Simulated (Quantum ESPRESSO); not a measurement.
# Ga2S2, 1 layer, stepped through the field along the normal, part 2 of 4

Wanted: a table for Ga2S2, 1 layer against the field along the normal, and what can be fitted to it.

Quantum ESPRESSO 7.5; plane-wave DFT, PBE, GBRV ultrasoft pseudopotentials.

So far. Step 2 (Variable-cell relaxation of the reference):  The last row is no step: it is a fresh SCF in the final cell with a new plane-wave basis, -0 meV from the row before.

**3. Self-consistent run, 0 V/Å**

The self-consistent run of this member.

Level of this step: plane-wave DFT, PBE, GBRV ultrasoft pseudopotentials (Quantum ESPRESSO 7.5).

Input file m0.scf.in:

```
&control
  prefix = 'm0.scf'
  outdir = './out'
  pseudo_dir = './pseudo'
  calculation = 'scf'
  tprnfor = .true.
  tefield = .true.
  dipfield = .true.
/
&system
  ibrav = 0
  nat = 4
  ntyp = 2
  ecutwfc = 40
  ecutrho = 200
  occupations = 'smearing'
  smearing = 'fd'
  degauss = 0.002
  edir = 3
  emaxpos = 0.97
  eopreg = 0.04
  eamp = 0.0
  nbnd = 31
/
&electrons
  conv_thr = 1e-09
  mixing_beta = 0.4
  electron_maxstep = 120
  mixing_mode = 'plain'
/
ATOMIC_SPECIES
  S   32.0600  s_pbe_v1.4.uspp.F.UPF
  Ga  69.7230  ga_pbe_v1.4.uspp.F.UPF
CELL_PARAMETERS angstrom
  3.58858156300000 0.00000000000000 0.00000000000000
  -1.79429078100000 3.10780279700000 0.00000000000000
  0.00000000000000 0.00000000000000 21.43875161000000
ATOMIC_POSITIONS crystal
  S   0.333333333300 0.666666666700 0.391748752300
  Ga  0.000000000000 0.000000000000 0.442827948500
  Ga  0.000000000000 0.000000000000 0.557172051500
  S   0.333333333300 0.666666666700 0.608251247700
K_POINTS automatic
  12 12 1 0 0 0
```

Started as:

```
> OMP_NUM_THREADS=1 mpirun -n 4 pw.x -nk 4 -in m0.scf.in > m0.scf.out
```

Log:

```text
[banner, memory and clock lines left out]
Program PWSCF v.7.5 starts
[citation notice left out]

[...]
bravais-lattice index     =            0
     lattice parameter (alat)  =       6.7814  a.u.
     unit-cell volume          =    1613.5126 (a.u.)^3
     number of atoms/cell      =            4
     number of atomic types    =            2
     number of electrons       =        50.00
     number of Kohn-Sham states=           31
     kinetic-energy cutoff     =      40.0000  Ry
     charge density cutoff     =     200.0000  Ry
     scf convergence threshold =      1.0E-09
     mixing beta               =       0.4000
     number of iterations used =            8  plain     mixing
     Exchange-correlation=  SLA  PW   PBX  PBC
                           (   1   4   3   4   0   0   0)

[...]
PseudoPot. # 1 for S  read from file:
     ./pseudo/s_pbe_v1.4.uspp.F.UPF
     Pseudo is Ultrasoft + core correction, Zval =  6.0
     Generated by new atomic code, or converted to UPF format
     Using radial grid of  907 points,  6 beta functions with:
                l(1) =   0
                l(2) =   0
                l(3) =   1
                l(4) =   1
                l(5) =   2
                l(6) =   2
     Q(r) pseudized with  8 coefficients,  rinner =    1.300   1.300   1.300
                                                       1.300   1.300

     PseudoPot. # 2 for Ga read from file:
     ./pseudo/ga_pbe_v1.4.uspp.F.UPF
     Pseudo is Ultrasoft + core correction, Zval = 19.0
     Generated by new atomic code, or converted to UPF format
     Using radial grid of  871 points,  6 beta functions with:
                l(1) =   0
                l(2) =   0
                l(3) =   1
                l(4) =   1
                l(5) =   2
                l(6) =   2
     Q(r) pseudized with  8 coefficients,  rinner =    1.250   1.250   1.250
                                                       1.250   1.250

     atomic species   valence    mass     pseudopotential
     S                 6.00    32.06000     S ( 1.00)
     Ga               19.00    69.72300     Ga( 1.00)

     No symmetry found

[...]
number of k points=    74  Fermi-Dirac smearing, width (Ry)=  0.0020
[...]
Dense  grid:    77103 G-vectors     FFT dimensions: (  32,  32, 192)

     Smooth grid:    55201 G-vectors     FFT dimensions: (  27,  27, 180)

     Initial potential from superposition of free atoms

     starting charge      47.9999, renormalised to      50.0000

     negative rho (up, down):  2.551E-03 0.000E+00

     Adding external electric field

     Computed dipole along edir(3) :
        Dipole                0.0000 Ry au,          0.0000 Debye
        Dipole field          0.0000 Ry au,

        Potential amp.       -0.0000 Ry
        Total length         38.8928 bohr

     Starting wfcs are   32 randomized atomic wfcs

     per-process dynamical memory:   114.1 Mb

     Self-consistent Calculation

     iteration #  1     ecut=    40.00 Ry     beta= 0.40
     Davidson diagonalization with overlap
     ethr =  1.00E-02,  avg # of iterations =  5.3

     negative rho (up, down):  1.405E-03 0.000E+00

     Adding external electric field

     Computed dipole along edir(3) :
        Dipole                0.0000 Ry au,          0.0001 Debye
        Dipole field          0.0000 Ry au,

        Potential amp.       -0.0000 Ry
        Total length         38.8928 bohr

     total energy              =    -875.90373697 Ry
     estimated scf accuracy    <       9.01894883 Ry

     iteration #  2     ecut=    40.00 Ry     beta= 0.40
[...]
negative rho (up, down):  1.036E-03 0.000E+00

[...]
Dipole                0.0002 Ry au,          0.0005 Debye
[...]
total energy              =    -878.81248921 Ry
     estimated scf accuracy    <       1.31006004 Ry

     iteration #  3     ecut=    40.00 Ry     beta= 0.40
[...]
negative rho (up, down):  7.602E-04 0.000E+00

[...]
Dipole               -0.0001 Ry au,         -0.0003 Debye
[...]
total energy              =    -879.05097220 Ry
     estimated scf accuracy    <       0.20132244 Ry

     iteration #  4     ecut=    40.00 Ry     beta= 0.40
[...]
negative rho (up, down):  6.291E-04 0.000E+00

[...]
Dipole                0.0010 Ry au,          0.0025 Debye
[...]
total energy              =    -879.06352832 Ry
     estimated scf accuracy    <       0.02085240 Ry

     iteration #  5     ecut=    40.00 Ry     beta= 0.40
[...]
c_bands:  1 eigenvalues not converged
[...]
negative rho (up, down):  5.315E-04 0.000E+00

[...]
Dipole               -0.0030 Ry au,         -0.0077 Debye
[...]
total energy              =    -879.06840429 Ry
     estimated scf accuracy    <       0.00963869 Ry

     iteration #  6     ecut=    40.00 Ry     beta= 0.40
[...]
negative rho (up, down):  4.689E-04 0.000E+00

[...]
Dipole                0.0057 Ry au,          0.0144 Debye
[...]
total energy              =    -879.06978807 Ry
     estimated scf accuracy    <       0.00073357 Ry

[...]
iteration # 11     ecut=    40.00 Ry     beta= 0.40
[...]
c_bands:  2 eigenvalues not converged
[...]
negative rho (up, down):  3.867E-04 0.000E+00

[...]
Dipole                0.0000 Ry au,          0.0000 Debye
[...]
total energy              =    -879.06995324 Ry
     estimated scf accuracy    <       0.00000012 Ry

     iteration # 12     ecut=    40.00 Ry     beta= 0.40
[...]
negative rho (up, down):  3.839E-04 0.000E+00

[...]
Dipole               -0.0000 Ry au,         -0.0000 Debye
[...]
total energy              =    -879.06995325 Ry
     estimated scf accuracy    <       0.00000004 Ry

     iteration # 13     ecut=    40.00 Ry     beta= 0.40
[...]
negative rho (up, down):  3.822E-04 0.000E+00

[...]
Dipole               -0.0000 Ry au,         -0.0000 Debye
[...]
total energy              =    -879.06995325 Ry
     estimated scf accuracy    <          4.6E-09 Ry

     iteration # 14     ecut=    40.00 Ry     beta= 0.40
[...]
negative rho (up, down):  3.798E-04 0.000E+00

[...]
Dipole                0.0000 Ry au,          0.0000 Debye
[...]
End of self-consistent calculation

          k = 0.0000 0.0000 0.0000 (  6873 PWs)   bands (ev):

   -95.3196 -95.3196 -95.3183 -95.3183 -95.2817 -95.2674 -15.9440 -15.8037
   -15.8037 -15.7442 -15.7442 -15.7209 -15.7209 -15.6717 -15.5722 -15.5722
   -15.0954 -14.7780  -7.7663  -5.0581  -2.5587  -2.5587  -2.4629  -2.4629
    -1.8688   0.8635   1.9340   3.6591   3.6591   4.0485   4.0764

          k = 0.0000 0.0962 0.0000 (  6873 PWs)   bands (ev):

   -95.3197 -95.3196 -95.3183 -95.3183 -95.2817 -95.2673 -15.9490 -15.8264
   -15.8016 -15.7960 -15.7398 -15.7230 -15.7188 -15.6404 -15.5727 -15.5625
   -14.9956 -14.6969  -7.7139  -5.0500  -3.0667  -2.9444  -2.6711  -2.5625
    -1.8009   1.2603   2.3151   3.3170   3.7929   4.1323   4.1716

[...]
the Fermi energy is    -0.3970 ev

!    total energy              =    -879.06995322 Ry
     estimated scf accuracy    <          4.4E-10 Ry
     smearing contrib. (-TS)   =       0.00000000 Ry
     internal energy E=F+TS    =    -879.06995322 Ry

     The total energy is F=E-TS. E is the sum of the following terms:
     one-electron contribution =   -3667.12100645 Ry
     hartree contribution      =    1835.29714346 Ry
     xc contribution           =    -113.99256459 Ry
     ewald contribution        =    1066.74647435 Ry
     electric field correction =       0.00000000 Ry

     convergence has been achieved in  14 iterations

     negative rho (up, down):  3.798E-04 0.000E+00

     Forces acting on atoms (cartesian axes, Ry/au):

     atom    1 type  1   force =    -0.00000005    0.00000004   -0.00319720
     atom    2 type  2   force =     0.00000009   -0.00000044   -0.00170258
     atom    3 type  2   force =    -0.00000001    0.00000034    0.00171050
     atom    4 type  1   force =    -0.00000003    0.00000006    0.00318927

     Total force =     0.005120     Total SCF correction =     0.000175

[...]
```

Wall time 2.1 min (4 MPI ranks of Arm Neoverse V1, shared host); peak memory 0.64 GiB.

Numbers from this step:

| Item | Value |
| --- | --- |
| free energy | -11960.3560 eV |
| Fermi energy | -0.397 eV |
| dipole along the normal | 0 e·Å |
| valence top, on the run's zero | -1.762 eV |
| conduction bottom, on the run's zero | 0.7918 eV |
| gap by band count | 2.554 eV |

**4. Electrostatic potential, 0 V/Å**

plot_num = 11 writes the bare and Hartree potential, from which vacuum levels or, in a crystal, the mean potential are read.

Input file m0.pot.in:

```
&inputpp
  prefix = 'm0.scf'
  outdir = './out'
  filplot = 'm0.pot.dat'
  plot_num = 11
/
```

Started as:

```
> OMP_NUM_THREADS=1 mpirun -n 4 pp.x -in m0.pot.in > m0.pot.out
```

Log:

```text
[banner, memory and clock lines left out]
Program POST-PROC v.7.5 starts

          URL

     ./out/m0.scf.save/

     IMPORTANT: XC functional enforced from input :
     Exchange-correlation= PBE
                           (   1   4   3   4   0   0   0)
     Any further DFT definition will be discarded
     Please, verify this is what you really want

     negative rho (up, down):  3.798E-04 0.000E+00

     Adding external electric field

     Computed dipole along edir(3) :
        Dipole                0.0000 Ry au,          0.0000 Debye
        Dipole field          0.0000 Ry au,

        Potential amp.       -0.0000 Ry
        Total length         38.8928 bohr

     Calling punch_plot, plot_num =  11

     Adding external electric field

     Computed dipole along edir(3) :
        Dipole                0.0000 Ry au,          0.0000 Debye
        Dipole field          0.0000 Ry au,

        Potential amp.       -0.0000 Ry
        Total length         38.8928 bohr

     Writing data to file  m0.pot.dat
     Message from routine chdens:
     namelist plot not found or invalid, exiting
```

It took 1.1 s on 4 MPI ranks; peak memory 0.1 GiB; 4 s of CPU time.

This step gave:

- slope of the potential above: 2.65e-5 eV/Å
- upper vacuum line continued to the top atoms, over the valence top: 6.272 eV
- slope of the potential below: -2.09e-5 eV/Å
- lower vacuum line continued to the bottom atoms, over the valence top: 6.273 eV
- vacuum level at the upper face over the valence top of the mesh: 6.273 eV
- vacuum level at the lower face over the valence top of the mesh: 6.273 eV

Electrostatic potential energy of an electron, with the sawtooth; zero at the highest filled level of the SCF mesh. Table of potential energy, planar mean by z:

z (Å), potential energy, planar mean (eV) and a bar from the least value:
```
        0        6.3 ##############################
        1        6.3 ##############################
        2        6.3 ##############################
        3        6.3 ##############################
        4        6.3 ##############################
        5        6.3 ##############################
        6        6.2 ##############################
        7        5.7 #############################
        8       -4.3 ###########
        9       -8.3 ####
       10       -3.3 #############
       11        2.0 ######################
       12       -8.4 ###
       13      -10.3 
       14        4.1 ##########################
       15        6.2 ##############################
       16        6.3 ##############################
       17        6.3 ##############################
       18        6.3 ##############################
       19        6.3 ##############################
       20        6.3 ##############################
       21        6.3 ##############################
```

(Continued in part 3 of 4.)

[Logs are printed without paths, hosts, clocks, repeated set-up lines and the standing remarks that a program may print on its own settings, such as how far it seeks lower states.]

[Hosts, paths, dates, database ids (printed as entryN), source tags and the programs' standing remarks are cut or masked in the printed files.]

[Maps of the electrostatic potential energy from the unnamed code leave out the sawtooth potential of an applied field or a dipole correction, so their vacuum need not be flat; planar profiles and work functions include it.]
